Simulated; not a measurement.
# What other settings do to the phonons of TaAg2 (built on the sites of a database entry of NbAu2)

Wanted: the effect of changed and faulty phonon settings on TaAg2 (built on the sites of a database entry of NbAu2).

Main program and level: unnamed code; DFT PBEsol, scalar-relativistic, plane waves, PAW.

The structure was built from a prototype and need not be the compound's stable phase.

## (1) Starting point

Symmetry: P6/mmm, No. 191, hexagonal system. The conventional cell has a = 4.624 Å, b = 4.624 Å, c = 2.691 Å, α = 90.00°, β = 90.00°, γ = 120.00°. Nearest to Ta lie 2 Ta at 2.69 Å and 12 Ag at 2.99 Å. Ag has 5 Ag at 2.67 to 2.69 Å and 6 Ta at 2.99 Å nearest. Farther neighbours are not listed.

## (2) Modes at Γ

The cell comes from relaxations at this level that are not shown. The zone centre comes first: it holds the modes that light can see, as far as symmetry allows. No field response is asked, since the mesh shows no gap.

File input.yaml:

```yaml
crystal:
  lattice:
    - [4.6240874782, 0.0, 0.0]
    - [-2.3120437391, 4.0045772254, 0.0]
    - [0.0, 0.0, 2.6908240559]
  atoms:
    - { symbol: Ta, position: [0.0, 0.0, 0.0] }
    - { symbol: Ag, position: [0.3333333333, 0.6666666667, 0.5] }
    - { symbol: Ag, position: [0.6666666667, 0.3333333333, 0.5] }
kpoints:
  mp_grid: { grid: [12, 12, 16] }
hamiltonian:
  xc: pbesol
scf:
  occupations: { method: methfessel_paxton, width: 0.2 }
output:
  eigenvalues: true
phonons:
  method: dfpt
```

The run is started by

```bash
> dft run input.yaml --threads 8 --pin off --max-ram 14336MiB --backend cpu --events-out ev --progress --plain --runs-dir out
```

Numbers of over 12 decimals in the logs are rounded to 6 here.

The log of the run:

```text
zone centre: on kpoints.mp_grid the ground state, and the responses unless they are solved on pairs of k-points, stand on 387 of the mesh's 2304 k-points, reduced under 4 symmetry operations, with k and −k counted as one. Each operation leaves every solved displacement unchanged or reverses it
Engine: dft, x86_64-unknown-linux-gnu
Pseudopotentials: kind: paw
Pseudopotential: Ta, paw, valence charge 13, recommended cutoff 420 eV (normal), Ta.paw
Pseudopotential: Ag, paw, valence charge 19, recommended cutoff 420 eV (normal), Ag.paw
Functional definition: PBEsol
  exchange = pbesol_x
  correlation = pbesol_c
Crystal: 3 atoms, lattice volume = 49.827 Å³
Basis set: ecut = 420 eV, 951 PW (Γ), exchange–correlation on 64×64×36 points (8 copies of the dense FFT grid, shifted against one another)
Bands: 31, of which v1, the nominal top of the filled ones, is band 26 counted from 1 (25 counted from 0)
Symmetry: 24 space group operations
k-points: 387 of 2304 (irreducible under 4 space group operations, time reversal used)
Non-local potential: Ta, projectors of the file, l = 0: 3, l = 1: 2, l = 2: 2, l = 3: 1
Non-local potential: Ag, projectors of the file, l = 0: 3, l = 1: 2, l = 2: 2, l = 3: 1
PAW form: soft (Blöchl's): semilocal exchange-correlation on the pseudo side does not see the compensation charge
PAW frozen core: Ta, regenerated for the run's functional, and the local potential with it (the file was generated under x = pbe(κ = 0.804, μ = 0.219515), c = pbe(β = 0.066725))
PAW frozen core: Ag, regenerated for the run's functional, and the local potential with it (the file was generated under x = pbe(κ = 0.804, μ = 0.219515), c = pbe(β = 0.066725))
PAW one-centre angular grid: Ta, 590 points (default); XC on 64 Gauss nodes
PAW one-centre angular grid: Ag, 590 points (default); XC on 64 Gauss nodes
Initial density: superposition of atomic densities (neutral atoms: chi_scale 0, normalization atom), corrected by the library's trained network
Initial wavefunctions: pseudopotential atomic-orbital guess
Functional: x = pbesol(κ = 0.804, μ = 0.123457), c = pbesol(β = 0.046)
SCF iter   1: F=—  HF=-24850.199243 eV  |F-HF|=—  |Δ(HF+E_count)|=         —  Δρ=1.01e-2  dr2=4.59e-2  ethr=1.77e-3  ⟨swp⟩=4.5  Hψ=38805  notcnv=0
preconditioner: auto → Kerker (q_TF=auto, 2.739 Å⁻¹)  [metal: Δε(μ)=0.037 eV  Ē_g=8.040 eV  σ=0.200 eV  W_gap=0.16  n_scr=14 (ndim 8)  ℏωp=27.3 eV  f_vac=0.000  D(μ)=0.63/eV (n_scr^D=0)]
SCF iter   2: F=—  HF=-24850.189792 eV  |F-HF|=—  |Δ(HF+E_count)|=   9.45e-3  S|Δr|=    0.00e0  Δρ=4.30e-3  dr2=1.15e-2  ethr=9.01e-5  ⟨swp⟩=2.6  Hψ=21300  notcnv=0
SCF iter   3: F=—  HF=-24850.186934 eV  |F-HF|=—  |Δ(HF+E_count)|=   2.86e-3  S|Δr|=    0.00e0  Δρ=1.72e-3  dr2=1.91e-3  ethr=2.25e-5  ⟨swp⟩=1.9  Hψ=12488  notcnv=0
SCF iter   4: F=—  HF=-24850.186387 eV  |F-HF|=—  |Δ(HF+E_count)|=   5.46e-4  S|Δr|=    0.00e0  Δρ=2.60e-4  dr2=3.07e-5  ethr=3.75e-6  ⟨swp⟩=2.5  Hψ=17444  notcnv=0
SCF iter   5: F=—  HF=-24850.186380 eV  |F-HF|=—  |Δ(HF+E_count)|=   7.09e-6  S|Δr|=    0.00e0  Δρ=5.61e-5  dr2=1.84e-6  ethr=6.03e-8  ⟨swp⟩=2.0  Hψ=17797  notcnv=0
SCF iter   6: F=—  HF=-24850.186377 eV  |F-HF|=—  |Δ(HF+E_count)|=   3.32e-6  S|Δr|=    0.00e0  Δρ=1.15e-5  dr2=6.05e-8  ethr=3.60e-9  ⟨swp⟩=2.2  Hψ=18187  notcnv=0
SCF iter   7: F=—  HF=-24850.186377 eV  |F-HF|=—  |Δ(HF+E_count)|=   1.19e-8  S|Δr|=    0.00e0  Δρ=2.76e-6  dr2=3.06e-9  ethr=1.19e-10  ⟨swp⟩=2.2  Hψ=16506  notcnv=0
SCF iter   8: F=—  HF=-24850.186377 eV  |F-HF|=—  |Δ(HF+E_count)|=  4.22e-10  S|Δr|=    0.00e0  Δρ=3.55e-7  dr2=7.17e-11  ethr=5.99e-12  ⟨swp⟩=2.0  Hψ=16775  notcnv=0
SCF iter   9: F=-24850.186377 eV  HF=-24850.186377 eV  |F-HF|=0.00e0  |Δ(HF+E_count)|=  3.64e-12  S|Δr|=    0.00e0  Δρ=9.56e-8  dr2=4.63e-12  ethr=1.00e-12  ⟨swp⟩=7.0  Hψ=51140  notcnv=0
SCF 1 converged in 9 iterations: F = -24850.186377 eV  dr2 = 4.63e-12
  greatest PAW one-centre occupation: 1.001 electrons in one spin orbital (limit 2), on the Ag atom at site 2 (counted from 0), in its partial waves of l = 0
DFPT response loops at Γ: preconditioner auto → Kerker (q_TF=auto, 2.739 Å⁻¹) (partly filled bands, converged f_vac=0.000); β = 1.00, the filter's whole step (`scf.mixing.beta` (0.50) is not read by the response loops under this deck's `scf.mixing.preconditioner`; to damp them name `kerker` or `kerker_dos`, under which they read `scf.mixing.beta`, and type it under 1.00, their step now; both keys bind the ground state too); Broyden in place of MSR1
SCF converged after 9 iterations
Stability not checked: this state was not tested for a lower state beside it, because cold or Methfessel-Paxton smearing, or corrected tetrahedra, fill the levels in a way that the test cannot read (fill_not_monotonic; see scf.lower_state_search)
Free energy (F): -24850.186377 eV
Harris-Foulkes:  -24850.186377 eV  (|F-HF|=0.00e0)
Internal energy: -24850.189287 eV  (E = F + TS)
E sigma→0 (E₀):  -24850.187104 eV
Entropy (-TS):   0.002910 eV (0.970 meV/atom)
Fermi energy:    19.467487 eV
--- Per-component energies (eV) ---
  E_band       = -533.105002
  E_kinetic    = 1419.624893
  E_local      = -5056.176308  (includes V_loc(G=0)·N_el)
  E_nonlocal   = 177.324943
  E_hartree    = 2265.508271
  E_xc         = -586.166325
  E_vxc        = -675.067988  (∫ρ·V_xc dr)
  E_paw        = -15936.792334  (= ΣΔE_a)
  E_vpaw       = -929.828041  (= ΣTr[D̂ρ^β])
  E_aug_tail   = 0.000777  (compensation charges beyond the density's cutoff)
  E_ewald      = -7134.372328
  E_core_change = 0.859125  (= ΣΔE_core)
  E_smearing   = 0.002910  (= −TS)
  E_closure    = -0.000000  (closes the sum)
  Σ components = -24850.186377   (vs F -24850.186377, Δ=0.00e0)
--- Band table (eV; the first three rows and the last of 387) ---
  k-point 0: bands = [... 22 lower, 15.3315, 16.7754, 17.2813, 17.2813, 23.1827, 23.1827, 23.4947, 24.2230, ... 1 higher]
  k-point 1: bands = [... 22 lower, 15.2790, 16.9701, 17.4665, 17.4665, 22.6418, 22.6418, 23.5292, 24.7415, ... 1 higher]
  k-point 2: bands = [... 22 lower, 15.1325, 17.5444, 17.9309, 17.9309, 21.8014, 21.8014, 23.6336, 25.5397, ... 1 higher]
  k-point 386: bands = [... 22 lower, 17.6051, 17.7187, 18.6513, 19.1301, 20.6563, 21.2766, 23.0411, 24.6136, ... 1 higher]
--- Phonons (Γ-DFPT): 4 representative perturbations + reference, on 387 of 2304 k-points (Σ response iterations 12) ---
  k mesh reduced under 4 symmetry operations, with k and −k counted as one. Each operation leaves every solved displacement unchanged or reverses it
  ASR residual: 1.159e-4 → 0.000e0 eV/Å²; symmetrization residual: 1.213e-5 eV/Å²
  ASR residual per site (eV/Å²): 6.22e-5 1.16e-4 1.16e-4
  Γ frequencies (cm⁻¹): 0.00 0.00 0.00 53.78 98.93 137.38 137.38 204.95 204.95
  non-analytic LO–TO correction: not included (Born effective charges unavailable; polar crystals: no LO–TO splitting at Γ)
```

Elapsed: 26 s, on 8 threads of Intel Xeon Platinum 8488C (Sapphire Rapids), shared host; peak memory 1.9 GiB; 2.9 min of CPU time.

Reading the cycles: dr2 is the Hartree energy of the density residual (eV), the measure of convergence; HF is the Harris–Foulkes estimate of the energy, which meets the free energy F at convergence.

Numbers from this step:

```
volume per atom                                         : 16.61 Å³
gap on the k-mesh                                       : 0 eV
sum-rule residual before enforcement                    : 1.16e-4 eV/Å²
point group                                             : 6/mmm
highest optical mode at the zone centre (no LO-TO term) : 204.9 cm⁻¹
lowest optical zone-centre mode                         : 53.78 cm⁻¹
```

Patterns of degenerate modes are one choice out of their space. Modes at Γ, with each element's share of the kinetic energy:

```
mode  frequency (cm⁻¹)  symmetry  Ta %  Ag %
   1               0.0  acoustic    46    54
   2               0.0  acoustic    46    54
   3               0.0  acoustic    46    54
   4              53.8       B1g     0   100
   5              98.9       A2u    54    46
   6             137.4       E1u    54    46
   7             137.4       E1u    54    46
   8             204.9       E2g     0   100
   9             204.9       E2g     0   100
```

Displacements in mode 4 (53.8 cm⁻¹), the largest set to 1:
```
Ta1  0.00  0.00  0.00
Ag2  0.00  0.00 -1.00
Ag3  0.00  0.00  1.00
```

Displacements in mode 5 (98.9 cm⁻¹), the largest set to 1:
```
Ta1  0.00  0.00  1.00
Ag2  0.00  0.00 -0.84
Ag3  0.00  0.00 -0.84
```

Before it was imposed, the acoustic sum rule was missed by 1.2e-4 eV/Å². Small misses are needed for a sound result but don't prove that mesh and cutoff are converged. The lowest optical mode is real, 53.8 cm⁻¹.

## (3) Response at finite wavevector

Stability and thermal properties need the whole zone. Linear response on a 3×3×4 q mesh gives force constants as far as a supercell of that size would.

input.yaml: that of step 2 with these lines changed.

```diff
@@ -19 +19,9 @@
   method: dfpt
+  qmesh: [3, 3, 4]
+  temperatures: { t_max: 1000, t_step: 50 }
+  qpath:
+    path:
+      - [[0.0, 0.0, 0.0], [0.5, 0.0, 0.0], [0.33333333, 0.33333333, 0.0], [0.0, 0.0, 0.0], [0.0, 0.0, 0.5], [0.5, 0.0, 0.5], [0.33333333, 0.33333333, 0.5], [0.0, 0.0, 0.5]]
+      - [[0.5, 0.0, 0.5], [0.5, 0.0, 0.0]]
+      - [[0.33333333, 0.33333333, 0.5], [0.33333333, 0.33333333, 0.0]]
+    npoints: 10
```

The log of the run:

```text
[...]
Crystal: 3 atoms, lattice volume = 49.827 Å³
Basis set: ecut = 420 eV, 951 PW (Γ), exchange–correlation on 64×64×36 points (8 copies of the dense FFT grid, shifted against one another)
Bands: 31, of which v1, the nominal top of the filled ones, is band 26 counted from 1 (25 counted from 0)
Symmetry: 24 space group operations
k-points: 171 of 2304
[...]
SCF iter   1: F=—  HF=-24850.199248 eV  |F-HF|=—  |Δ(HF+E_count)|=         —  Δρ=1.01e-2  dr2=4.59e-2  ethr=1.77e-3  ⟨swp⟩=4.5  Hψ=17176  notcnv=0
[...]
SCF iter   9: F=-24850.186377 eV  HF=-24850.186377 eV  |F-HF|=7.28e-12  |Δ(HF+E_count)|=    0.00e0  S|Δr|=    0.00e0  Δρ=9.61e-8  dr2=4.68e-12  ethr=1.00e-12  ⟨swp⟩=7.1  Hψ=22678  notcnv=0
SCF 1 converged in 9 iterations: F = -24850.186377 eV  dr2 = 4.68e-12
[...]
phonons: the bands overlap, so this run is a metal and interpolates without the dipole-dipole term. If the crystal is really an insulator or semiconductor, its LO-TO splitting is missing
NSCF: frozen V_eff on 171 k-points
[...]
DFPT response loops at q = (0, 0, 0) (fractional): preconditioner auto → Kerker (q_TF=auto, 2.739 Å⁻¹) (partly filled bands, converged f_vac=0.000); β = 1.00, the filter's whole step (`scf.mixing.beta` (0.50) is not read by the response loops under this deck's `scf.mixing.preconditioner`; to damp them name `kerker` or `kerker_dos`, under which they read `scf.mixing.beta`, and type it under 1.00, their step now; both keys bind the ground state too); Broyden in place of MSR1
[...]
SCF converged after 9 iterations
[...]
Free energy (F): -24850.186377 eV
[...]
Internal energy: -24850.189287 eV  (E = F + TS)
E sigma→0 (E₀):  -24850.187104 eV
Entropy (-TS):   0.002910 eV (0.970 meV/atom)
Fermi energy:    19.467487 eV
[...]
--- Band table (eV; the first three rows and the last of 171) ---
  k-point 0: bands = [... 22 lower, 15.3315, 16.7754, 17.2813, 17.2813, 23.1827, 23.1827, 23.4947, 24.2230, ... 1 higher]
  k-point 1: bands = [... 22 lower, 15.2790, 16.9701, 17.4665, 17.4665, 22.6418, 22.6418, 23.5292, 24.7415, ... 1 higher]
  k-point 2: bands = [... 22 lower, 15.1325, 17.5444, 17.9309, 17.9309, 21.8014, 21.8014, 23.6336, 25.5397, ... 1 higher]
  k-point 170: bands = [... 22 lower, 17.6907, 17.6907, 18.8415, 18.8415, 20.8742, 21.6918, 23.3202, 23.3202, ... 1 higher]
--- Phonons (Γ-DFPT): 4 representative perturbations + reference (Σ response iterations 12) ---
  ASR residual: 1.246e-4 → 0.000e0 eV/Å²; symmetrization residual: 1.107e-5 eV/Å²
  ASR residual per site (eV/Å²): 4.22e-5 1.25e-4 1.25e-4
  Γ frequencies (cm⁻¹): 0.00 0.00 0.00 53.78 98.93 137.38 137.38 204.95 204.95
--- Phonons (arbitrary-q DFPT): 9 irreducible q on the 3×3×4 mesh ---
  q = [0.0000, 0.0000, 0.0000] (star 1, of the zone-centre solve; hermiticity 2.21e-6, symmetrization 3.43e-12): -0.00 -0.00 0.00 53.78 98.93 137.38 137.38 204.95 204.95
  q = [0.0000, 0.0000, 0.2500] (star 2, 4 solved perturbations in 1984 linear systems a pass and spin channel, the states on 688 of 2304 k-point pairs; hermiticity 4.08e-6, symmetrization 8.60e-12): 52.36 52.36 135.16 135.16 144.05 144.70 163.21 201.54 201.54
[...]
q = [0.0000, 0.3333, 0.0000] (star 6, 6 solved perturbations on 702 of 2304 k-point pairs; hermiticity 3.82e-6, symmetrization 4.33e-8): 42.20 55.48 66.42 89.09 100.23 115.09 128.06 195.43 212.56
[...]
sum rule: each row above includes the acoustic sum rule's correction from the zone centre's row sums; it moved no ω² by more than (0.56 cm⁻¹)²
  mesh force constants: q→R imaginary residual 1.07e-16; ASR residual 1.246e-4 → 0.000e0 eV/Å²; symmetrization residual 1.066e-14 eV/Å²
  interpolated dispersion: 93 rows × 9 modes
  density of states and harmonic sums: on the 15×15×24 q-mesh, interpolated from the force constants of a 3×3×4 supercell (no non-analytic term)
  largest difference from the sums on the solved wave vectors: F 1.75e-2 eV, S 2.46e-5 and C_V 7.13e-6 eV/K
  zero-point energy: 0.077047 eV/cell   skipped modes (ω ≤ 0): 3   left out of the sums: 6.17e-5 of the cell's modes: C_V's classical limit lies that fraction below 3 k_B per atom; for a crystal, a wire or a layer, F and S can be off by more, and a phonons.interpolated_qmesh denser along its periods is the remedy for the sampling
```

The job ended after 5.8 min (8 threads; peak memory 4.5 GiB; 44 min of CPU time).

This step gave:

| Property | Result |
| --- | --- |
| sum-rule residual before enforcement | 1.25e-4 eV/Å² |
| lowest frequency on the path | 0 cm⁻¹ |
| highest frequency on the path or at a solved wavevector | 223 cm⁻¹ |
| mean frequency | 138.1 cm⁻¹ |
| Debye temperature (second moment) | 272 K |
| logarithmic mean frequency | 128.5 cm⁻¹ |
| lowest mode on the q mesh (acoustic modes at Γ apart) | 42.2 cm⁻¹ |
| zero-point energy per atom | 25.68 meV |
| heat capacity at 300 K | 23.95 J/(mol atoms K) |
| vibrational entropy at 300 K | 37.51 J/(mol atoms K) |

Frequencies (cm⁻¹) solved at each irreducible wavevector; negative means imaginary. Frequencies by wavevector, by row:

```
q in reciprocal lattice units  star  mode 1  mode 2  mode 3  mode 4  mode 5  mode 6  mode 7  mode 8  mode 9
                        0 0 0     1       0       0       0    53.8    98.9   137.4   137.4   204.9   204.9
                     0 0 0.25     2    52.4    52.4   135.2   135.2   144.1   144.7   163.2   201.5   201.5
                     0 0 -0.5     1    82.5    82.5   136.3   136.3   183.2   196.6   196.6   205.4     223
                   0 0.3333 0     6    42.2    55.5    66.4    89.1   100.2   115.1   128.1   195.4   212.6
                0 0.3333 0.25    12    76.6   104.1   118.6     121     134   149.2   161.9   190.3   206.9
                0 0.3333 -0.5     6    81.1   119.5   133.8   134.3   160.1   183.8   199.6   210.3   220.1
              0.3333 0.3333 0     2    61.5    61.5      75    85.3    99.2    99.2   171.9   171.9   215.1
           0.3333 0.3333 0.25     4    83.5   104.2   104.2     124   152.8   152.8   166.7   166.7   210.5
           0.3333 0.3333 -0.5     2    81.4   129.8   129.8   152.2   155.2   155.2   204.1   215.6   215.6
```

Symmetry leaves 9 wavevectors to solve. The lowest mode among them, the acoustic zeros apart, lies at q = (0, 0.333, 0) and is real, 42.2 cm⁻¹.

[end of part 1 of 2]

[Logs are printed without paths, hosts, clocks, repeated set-up lines and the standing remarks that a program may print on its own settings, such as how far it seeks lower states.]

[Hosts, paths, dates, database ids (printed as entryN), source tags and the programs' standing remarks are cut or masked in the printed files.]
